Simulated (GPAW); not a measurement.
# Polarising 2H-NbSSe monolayer with a field along the normal

The dipole of the cell at several fields, atoms fixed. What does the strongest field give, and what length does the slope stand for?

How it was computed: GPAW 26.7.0, plane waves (400 eV), PAW setups, PBE, 9×9 mesh, a dipole layer in the vacuum; geometry relaxed without an applied field with GPAW. The cell's area is 10.07 Å², and e/ε0 = 180.95 V Å.

Results, with one row withheld:

```tsv
field (V/Å)	dipole (e Å)
−0.2	−0.0719
−0.1	−0.0423
−0.05	−0.0275
0.05	0.0022
0.1	0.0170
0.2	0.0467
0.3	?
```

Q: What is the dipole at 0.3 V/Å?

A: A line through the 6 points has the slope α = 0.297 e Å per V/Å and the intercept p₀ = −0.0126 e Å (r.m.s. residual 2.7e−05). At 0.3 V/Å it gives p = −0.0126 + 0.297 × 0.3 = 0.0763 e Å; the run gives 0.0764 e Å, so the response stays linear to 0.1 % of the induced part. Dividing by ε0 and the area: α/(ε0 A) = 0.297 × 180.95 / 10.07 = 5.33 Å, against 3.23 Å between the outer nuclei.

Caveats: This is the electronic response alone; ions that move would add to it in polar layers. No run was spin-polarised, so magnetic states weren't tested. Layers with unlike faces were relaxed with their cell in a fully periodic cell without the dipole layer, so their atoms felt a small spurious field.

Wall times in the study that this comes from, which may hold more runs than are used here (GPAW, PBE, NbSeS, 3 atoms, k-mesh 9×9), all on 1 thread of Arm Neoverse V1, shared host:

| run | cutoff | runs | wall time |
| --- | --- | --- | --- |
| relaxation | 600 eV | 1 | 3 min |
| whole script | 400 eV | 8 | 14 to 40 s each |

[Logs are printed without paths, hosts, clocks, repeated set-up lines and the standing remarks that a program may print on its own settings, such as how far it seeks lower states.]
